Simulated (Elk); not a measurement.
# CmAs: a list in the functional

Two starts of CmAs are run at each set of the functional. What moves?

Method: several functionals; all-electron APW+lo, Dirac cores, scalar-relativistic bands, in Elk 11.2.3 (patched build).

## (1) Set-up

Symmetry: Fm-3m, No. 225, cubic system. The conventional cell has a = 5.901 Å, b = 5.901 Å, c = 5.901 Å, α = 90.00°, β = 90.00°, γ = 90.00°. Nearest to Cm lie 6 As at 2.95 Å. As has 6 Cm at 2.95 Å nearest. Farther neighbours are not listed.

As a file:

```cif
data_structure
_symmetry_space_group_name_H-M 'P 1'
_symmetry_Int_Tables_number 1
_cell_length_a 4.1726
_cell_length_b 4.1726
_cell_length_c 4.1726
_cell_angle_alpha 60.000
_cell_angle_beta 60.000
_cell_angle_gamma 60.000
_cell_volume 51.37
loop_
_atom_site_label
_atom_site_type_symbol
_atom_site_fract_x
_atom_site_fract_y
_atom_site_fract_z
_atom_site_occupancy
Cm1 Cm 0.50000 0.50000 0.50000 1
As2 As 0.00000 0.00000 0.00000 1
```

## (2) Set 1 (LDA (Perdew-Wang)), start ferro +

Each set takes another functional on the same cell and mesh.

The last three numbers of an atom's line are a seed field in its sphere. It points against the wanted moment and shrinks by the factor reducebf each loop.

The input, elk.in:

```
tasks
  0

xctype
  3

rgkmax
  7.0

nempty
  14

swidth
  0.001

reducebf
  0.7

epsengy
  1e-05

maxscl
  150

lmaxi
  3

spinpol
  .true.

sppath
  './'

avec
  0.00000000000 5.57563693071 5.57563693071
  5.57563693071 0.00000000000 5.57563693071
  5.57563693071 5.57563693071 0.00000000000

atoms
  2
  'Cm.in'
  1
  0.5000000000 0.5000000000 0.5000000000   0.000000 0.000000 -0.750000
  'As.in'
  1
  0.0000000000 0.0000000000 0.0000000000   0.000000 0.000000 0.000000

ngridk
  6 6 6

dft+u
  1 1
  1 3 0.106573 0.018375
```

Started as:

```console
$ OMP_NUM_THREADS=4 elk
```

Numbers of over 12 decimals in the logs are rounded to 6 here.

What it wrote:

```text
Warning(gndstate): core states of species 2 leak from the muffin-tin :   0.1425255644E-03
Warning(gndstate): forces or DFT+U at lmaxo under 8 : 6
  [figures from our tests cut]: type lmaxo 8 and lmaxapw 10

--- INFO.OUT ---
┌─────────────────────────┐
│ Elk code version 11.2.3 │
└─────────────────────────┘

All units are atomic (Hartree, Bohr, etc.)

┌─────────────────────────────────────────────────┐
│ Ground-state run starting from atomic densities │
└─────────────────────────────────────────────────┘

Lattice vectors :
   0.000000000       5.575636931       5.575636931
   5.575636931       0.000000000       5.575636931
   5.575636931       5.575636931       0.000000000

Species : 1 (Cm)
 parameters loaded from : Cm.in
 name : curium
 nuclear charge    :   -96.00000000
 electronic charge :    96.00000000
 atomic mass :    450253.4561
 muffin-tin radius :    3.000000000
 number of radial points in muffin-tin :    797
 inner part over the whole radius :   0.9819647586E-02
 number on inner part of muffin-tin    :    574
 approximate nuclear radius :   0.1109296213E-03
 number of mesh points to nuclear radius :    305
 atomic positions (lattice), magnetic fields (Cartesian) :
  1 :   0.00000000  0.00000000  0.00000000    0.00000000  0.00000000 -0.75000000

Species : 2 (As)
 parameters loaded from : As.in
 name : arsenic
 nuclear charge    :   -33.00000000
 electronic charge :    33.00000000
 atomic mass :    136573.7220
 muffin-tin radius :    2.400000000
 number of radial points in muffin-tin :    497
 inner part over the whole radius :   0.9706720117E-02
 number on inner part of muffin-tin    :    351
 approximate nuclear radius :   0.7712558785E-04
 number of mesh points to nuclear radius :    171
 atomic positions (lattice), magnetic fields (Cartesian) :
  1 :   0.50000000  0.50000000  0.50000000    0.00000000  0.00000000  0.00000000

Total number of atoms per unit cell :    2
Total muffin-tin volume :    171.0031713
 ratio of muffin-tin to unit cell volume :   0.4932768237

Spin treatment :
 spin-polarised
 global magnetic field (Cartesian) :    0.000000000       0.000000000       0.000000000
 collinear magnetisation in z-direction

Number of Bravais lattice symmetries :   48
Number of crystal symmetries         :   48
Crystal has inversion symmetry
Real symmetric eigensolver will be used

k-point grid :      6     6     6
k-point offset :    0.000000000       0.000000000       0.000000000
k-point set is reduced with full crystal symmetry group
Total number of k-points :       16

Muffin-tin radius times maximum |G+k| :    7.000000000
 using average radius
Maximum |G+k| for APW functions       :    2.592592593
Maximum (1/2)|G+k|²                   :    3.360768176
Maximum |G| for potential and density :    12.00000000
Constant for pseudocharge density :    9
 order of it for each species :   16  16
 order of it for pair densities of each species (exact exchange by exxq0 0: 16) :   12   6
Radial integration step length :    1

G-vector grid sizes :     32    32    32
Number of G-vectors :    10081

Maximum angular momentum used for
 APW functions            :    8
 outer part of muffin-tin :    6
 inner part of muffin-tin :    3

Number of empty states         :     28
Total number of valence states :     90
Total number of core states    :     96

Third-order local-orbitals added for an l without core states : T
Total number of local-orbitals :     47

Exchange-correlation functional :      3     0     0
 Perdew-Wang/Ceperley-Alder, Phys. Rev. B 45, 13244 (1992)
 gradient requirement :    0
 local density approximation (LDA)

DFT+U calculation
 fully localised limit (FLL)
 see Phys. Rev. B 52, R5467 (1995)
 species : 1 (Cm), l = 3, U =   0.10657300, J =   0.01837500

Smearing type :    3
 Fermi-Dirac
Smearing width :   0.1000000000E-02
Effective electronic temperature (K) :    315.7750248

Mixing type :    3
 Broyden mixing, J. Phys. A: Math. Gen. 17, L317 (1984)

Kohn-Sham potential initialised from atomic data

┌──────────────────────────────┐
│ Self-consistent loop started │
└──────────────────────────────┘

┌─────────────────┐
│ Loop number : 1 │
└─────────────────┘

Energies :
 Fermi                       :     0.121593
 sum of occupied eigenvalues :     -21176.552265158
 electron kinetic            :      41764.867651299
 core electron kinetic       :      41389.419015791
 Coulomb                     :     -74790.383592904
 Coulomb potential           :     -62166.168628039
 nuclear-nuclear             :     -2428.0432848721
 electron-nuclear            :     -82601.810854091
 Hartree                     :      10239.470546059
 Madelung                    :     -43707.299278884
 xc potential                :     -774.83301967034
 xc effective B-field        :    -0.449453
 external B-field            :      0.000000
 exchange                    :     -570.78721758556
 correlation                 :     -13.247467390021
 DFT+U                       :     0.291761
 electron entropic           :    -0.40000021351824E-04
 total energy                :     -33609.258905215
 (external B-field energy excluded from total)

Density of states at Fermi energy :    12.53389407
 (states/Hartree/unit cell)

Estimated indirect band gap :   0.4075467219E-02
 from k-point 13 to k-point 5
Estimated direct band gap   :   0.1079316185E-01
 at k-point 10

Charges :
 core                        :    96.00000000
 valence                     :    33.00000000
 interstitial                :    3.092724433
 muffin-tins (core leakage)
  species : 1 (Cm)
   atom 1                    :    94.00392457     (  0.3288261510E-04)
  species : 2 (As)
   atom 1                    :    31.90335100     (  0.1445805239E-03)
 total in muffin-tins        :    125.9072756
 total calculated charge     :    128.9998606
 total charge                :    129.0000000
 error                       :   0.1394085859E-03

Moments :
 interstitial                :   0.1890663309
 muffin-tins
  species : 1 (Cm)
   atom 1                    :    6.823147178
  species : 2 (As)
   atom 1                    :  -0.4031711146E-01
 total in muffin-tins        :    6.782830067
 total moment                :    6.971896398

[... earlier loops left out ...]

┌──────────────────┐
│ Loop number : 24 │
└──────────────────┘

Energies :
 Fermi                       :     0.245118
 sum of occupied eigenvalues :     -21165.202888650
 electron kinetic            :      41771.472573656
 core electron kinetic       :      41392.949956130
 Coulomb                     :     -74796.705919680
 Coulomb potential           :     -62160.939820180
 nuclear-nuclear             :     -2428.0432848721
 electron-nuclear            :     -82619.719318691
 Hartree                     :      10251.056683883
 Madelung                    :     -43716.236009590
 xc potential                :     -775.26966648833
 xc effective B-field        :    -0.465970
 external B-field            :      0.000000
 exchange                    :     -570.98907495916
 correlation                 :     -13.249703314064
 DFT+U                       :     0.298416
 electron entropic           :    -0.53606692601111E-04
 total energy                :     -33609.173761532
 (external B-field energy excluded from total)

Density of states at Fermi energy :    18.23625119
 (states/Hartree/unit cell)

Estimated indirect band gap :   0.1694018354E-02
 from k-point 13 to k-point 5
Estimated direct band gap   :   0.1160245934E-01
 at k-point 10

Charges :
 core                        :    96.00000000
 valence                     :    33.00000000
 interstitial                :    3.142809958
 muffin-tins (core leakage)
  species : 1 (Cm)
   atom 1                    :    94.21625495     (  0.3094176142E-04)
  species : 2 (As)
   atom 1                    :    31.64093509     (  0.1425255644E-03)
 total in muffin-tins        :    125.8571900
 total calculated charge     :    128.9998734
 total charge                :    129.0000000
 error                       :   0.1265543604E-03

Moments :
 interstitial                :   0.1414454836
 muffin-tins
  species : 1 (Cm)
   atom 1                    :    6.927437055
  species : 2 (As)
   atom 1                    :  -0.9678894575E-01
 total in muffin-tins        :    6.830648109
 total moment                :    6.972093593

┌──────────────────────────────┐
│ Self-consistent loop stopped │
└──────────────────────────────┘

Warning : core states of species 2 leak from the muffin-tin :   0.1425255644E-03

Warning : forces or DFT+U at lmaxo under 8 : 6

Wrote STATE.OUT
```

Run time: 19 s. Hardware: 4 threads of Arm Neoverse V2, shared host; peak memory 0.16 GiB.

Numbers from this step:

- magnetization: 6.972 μB
- final state: ferromagnetic
- largest moment: 6.927 μB

After 24 cycles the largest moment stands at 6.93 μB.

## (3) Set 1 (LDA (Perdew-Wang)), start antiferro q=(0,1/2,1/2) +-

The second start gives the energy difference between the two end states, the quantity that is followed from set to set. Its q is in fractions of the reciprocal vectors of the first run's cell.

The input, elk.in:

```
tasks
  0

xctype
  3

rgkmax
  7.0

nempty
  14

swidth
  0.001

reducebf
  0.7

epsengy
  1e-05

maxscl
  150

lmaxi
  3

spinpol
  .true.

sppath
  './'

avec
  0.00000000000 5.57563693071 5.57563693071
  11.15127386142 0.00000000000 11.15127386142
  11.15127386142 5.57563693071 5.57563693071

atoms
  2
  'Cm.in'
  2
  0.5000000000 0.0000000000 0.5000000000   0.000000 0.000000 -0.750000
  0.5000000000 0.5000000000 0.5000000000   0.000000 0.000000 0.750000
  'As.in'
  2
  0.0000000000 0.0000000000 0.0000000000   0.000000 0.000000 0.000000
  0.0000000000 0.5000000000 0.0000000000   0.000000 0.000000 0.000000

ngridk
  6 3 6

dft+u
  1 1
  1 3 0.106573 0.018375
```

Started as:

```console
$ OMP_NUM_THREADS=4 elk
```

What it wrote:

```text
Warning(gndstate): core states of species 2 leak from the muffin-tin :   0.1424840426E-03
Warning(gndstate): forces or DFT+U at lmaxo under 8 : 6
  [figures from our tests cut]: type lmaxo 8 and lmaxapw 10

--- INFO.OUT ---
┌─────────────────────────┐
│ Elk code version 11.2.3 │
└─────────────────────────┘

All units are atomic (Hartree, Bohr, etc.)

┌─────────────────────────────────────────────────┐
│ Ground-state run starting from atomic densities │
└─────────────────────────────────────────────────┘

Lattice vectors :
   0.000000000       5.575636931       5.575636931
   11.15127386       0.000000000       11.15127386
   11.15127386       5.575636931       5.575636931

Species : 1 (Cm)
 muffin-tin radius :    3.000000000
 atomic positions (lattice), magnetic fields (Cartesian) :
  1 :   0.00000000  0.00000000  0.00000000    0.00000000  0.00000000 -0.75000000
  2 :   0.00000000  0.50000000  0.00000000    0.00000000  0.00000000  0.75000000

Species : 2 (As)
 muffin-tin radius :    2.400000000
 atomic positions (lattice), magnetic fields (Cartesian) :
  1 :   0.50000000  0.00000000  0.50000000    0.00000000  0.00000000  0.00000000
  2 :   0.50000000  0.50000000  0.50000000    0.00000000  0.00000000  0.00000000

Total number of atoms per unit cell :    4
Total muffin-tin volume :    342.0063426
 ratio of muffin-tin to unit cell volume :   0.4932768237

Spin treatment :
 spin-polarised
 global magnetic field (Cartesian) :    0.000000000       0.000000000       0.000000000
 collinear magnetisation in z-direction

Number of Bravais lattice symmetries :   16
Number of crystal symmetries         :   32
Crystal has inversion symmetry
Real symmetric eigensolver will be used

k-point grid :      6     3     6
[...]
Hartree                     :      20502.120879995
 Madelung                    :     -87432.470889921
 xc potential                :     -1550.5384990429
 xc effective B-field        :    -0.930345
 external B-field            :      0.000000
 exchange                    :     -1141.9761710888
 correlation                 :     -26.499590207942
 DFT+U                       :     0.596906
 electron entropic           :    -0.64348456607560E-04
 total energy                :     -67218.346900201
 (external B-field energy excluded from total)

Density of states at Fermi energy :    20.85102846
 (states/Hartree/unit cell)

Estimated indirect band gap :   0.7033967604E-02
 from k-point 17 to k-point 18
Estimated direct band gap   :   0.1074590393E-01
 at k-point 18

Charges :
 core                        :    192.0000000
 valence                     :    66.00000000
 interstitial                :    6.289763360
 muffin-tins (core leakage)
  species : 1 (Cm)
   atom 1                    :    94.21722531     (  0.3095321352E-04)
   atom 2                    :    94.21722531     (  0.3095321352E-04)
  species : 2 (As)
   atom 1                    :    31.63789301     (  0.1424840426E-03)
   atom 2                    :    31.63789301     (  0.1424840426E-03)
 total in muffin-tins        :    251.7102366
 total calculated charge     :    257.9992417
 total charge                :    258.0000000
 error                       :   0.7582625494E-03

Moments :
 interstitial                :   0.1165482002E-17
 muffin-tins
  species : 1 (Cm)
   atom 1                    :    6.917152566
   atom 2                    :   -6.917152566
  species : 2 (As)
   atom 1                    :   0.5435039421E-01
   atom 2                    :  -0.5435039421E-01
 total in muffin-tins        :    0.000000000
 total moment                :   0.1165482002E-17

┌──────────────────────────────┐
│ Self-consistent loop stopped │
└──────────────────────────────┘

Warning : core states of species 2 leak from the muffin-tin :   0.1424840426E-03

Warning : forces or DFT+U at lmaxo under 8 : 6

Wrote STATE.OUT
```

It took 1.7 min on 4 threads; peak memory 0.45 GiB.

Spin moment in the muffin-tin sphere by atom:

| atom | spin moment in the muffin-tin sphere (μB) |
| --- | --- |
| Cm1 | 6.92 |
| Cm2 | -6.92 |
| As3 | 0.05 |
| As4 | -0.05 |

Numbers from this step:

- magnetization: 0 μB
- final state: antiferromagnetic

This start lies +8.5 meV a seeded atom from the first; its largest moment is 6.92 μB.

## (4) Set 2 (PBE), start ferro +

The input, elk.in:

```
tasks
  0

xctype
  20

rgkmax
  7.0

nempty
  14

swidth
  0.001

reducebf
  0.7

epsengy
  1e-05

maxscl
  150

lmaxi
  3

spinpol
  .true.

sppath
  './'

avec
  0.00000000000 5.57563693071 5.57563693071
  5.57563693071 0.00000000000 5.57563693071
  5.57563693071 5.57563693071 0.00000000000

atoms
  2
  'Cm.in'
  1
  0.5000000000 0.5000000000 0.5000000000   0.000000 0.000000 -0.750000
  'As.in'
  1
  0.0000000000 0.0000000000 0.0000000000   0.000000 0.000000 0.000000

ngridk
  6 6 6

dft+u
  1 1
  1 3 0.106573 0.018375
```

Started as:

```console
$ OMP_NUM_THREADS=4 elk
```

What it wrote:

```text
Warning(gndstate): core states of species 2 leak from the muffin-tin :   0.1446363679E-03
Warning(gndstate): forces or DFT+U at lmaxo under 8 : 6
  [figures from our tests cut]: type lmaxo 8 and lmaxapw 10

--- INFO.OUT ---
┌─────────────────────────┐
│ Elk code version 11.2.3 │
└─────────────────────────┘

All units are atomic (Hartree, Bohr, etc.)

┌─────────────────────────────────────────────────┐
│ Ground-state run starting from atomic densities │
└─────────────────────────────────────────────────┘

Lattice vectors :
[...]
total charge                :    129.0000000
 error                       :   0.1243115350E-03

Moments :
 interstitial                :   0.1453391521
 muffin-tins
  species : 1 (Cm)
   atom 1                    :    6.955693297
  species : 2 (As)
   atom 1                    :  -0.1256534387
 total in muffin-tins        :    6.830039858
 total moment                :    6.975379010

┌──────────────────────────────┐
│ Self-consistent loop stopped │
└──────────────────────────────┘

Warning : core states of species 2 leak from the muffin-tin :   0.1446363679E-03

Warning : forces or DFT+U at lmaxo under 8 : 6

Wrote STATE.OUT

[key lines of the parts left out:]
total energy                :     -33627.671757912
```

Wall time 41 s (4 threads); peak memory 0.28 GiB.

Numbers from this step:

- magnetization: 6.975 μB
- final state: ferromagnetic
- largest moment: 6.956 μB

The largest moment moves by +0.03 μB from set 1, at 2.2 times its CPU time.

## (5) Set 2 (PBE), start antiferro q=(0,1/2,1/2) +-

The input, elk.in:

```
tasks
  0

xctype
  20

rgkmax
  7.0

nempty
  14

swidth
  0.001

reducebf
  0.7

epsengy
  1e-05

maxscl
  150

lmaxi
  3

spinpol
  .true.

sppath
  './'

avec
  0.00000000000 5.57563693071 5.57563693071
  11.15127386142 0.00000000000 11.15127386142
  11.15127386142 5.57563693071 5.57563693071

atoms
  2
  'Cm.in'
  2
  0.5000000000 0.0000000000 0.5000000000   0.000000 0.000000 -0.750000
  0.5000000000 0.5000000000 0.5000000000   0.000000 0.000000 0.750000
  'As.in'
  2
  0.0000000000 0.0000000000 0.0000000000   0.000000 0.000000 0.000000
  0.0000000000 0.5000000000 0.0000000000   0.000000 0.000000 0.000000

ngridk
  6 3 6

dft+u
  1 1
  1 3 0.106573 0.018375
```

Started as:

```console
$ OMP_NUM_THREADS=4 elk
```

What it wrote:

```text
Warning(gndstate): core states of species 2 leak from the muffin-tin :   0.1445899743E-03
Warning(gndstate): forces or DFT+U at lmaxo under 8 : 6
  [figures from our tests cut]: type lmaxo 8 and lmaxapw 10

--- INFO.OUT ---
┌─────────────────────────┐
│ Elk code version 11.2.3 │
└─────────────────────────┘

All units are atomic (Hartree, Bohr, etc.)

┌─────────────────────────────────────────────────┐
│ Ground-state run starting from atomic densities │
└─────────────────────────────────────────────────┘

Lattice vectors :
[...]
Moments :
 interstitial                :   0.3220906318E-16
 muffin-tins
  species : 1 (Cm)
   atom 1                    :    6.952952311
   atom 2                    :   -6.952952311
  species : 2 (As)
   atom 1                    :   0.6561584754E-01
   atom 2                    :  -0.6561584754E-01
 total in muffin-tins        :    0.000000000
 total moment                :   0.3220906318E-16

┌──────────────────────────────┐
│ Self-consistent loop stopped │
└──────────────────────────────┘

Warning : core states of species 2 leak from the muffin-tin :   0.1445899743E-03

Warning : forces or DFT+U at lmaxo under 8 : 6

Wrote STATE.OUT

[key lines of the parts left out:]
total energy                :     -67255.342742313
```

Run time: 3.2 min. Hardware: 4 threads; peak memory 0.59 GiB; 12 min of CPU time.

Numbers from this step:

| Item | Value |
| --- | --- |
| magnetization | 0 μB |
| final state | antiferromagnetic |
| largest moment | 6.953 μB |

This start lies +10.5 meV a seeded atom from the first, a change of +2.0 meV since set 1; its largest moment is 6.95 μB.

[end of part 1 of 2]

[Logs and program files are shortened in this print: banners, set-up blocks, solver, clock and traceback lines can be left out without a mark of their own.]

[Logs are printed without paths, hosts, clocks, repeated set-up lines and the standing remarks that a program may print on its own settings, such as how far it seeks lower states.]

[Hosts, paths, dates, database ids (printed as entryN), source tags and the programs' standing remarks are cut or masked in the printed files.]

[Where a cell is said to come from a database of computed structures, the database is the Materials Project.]
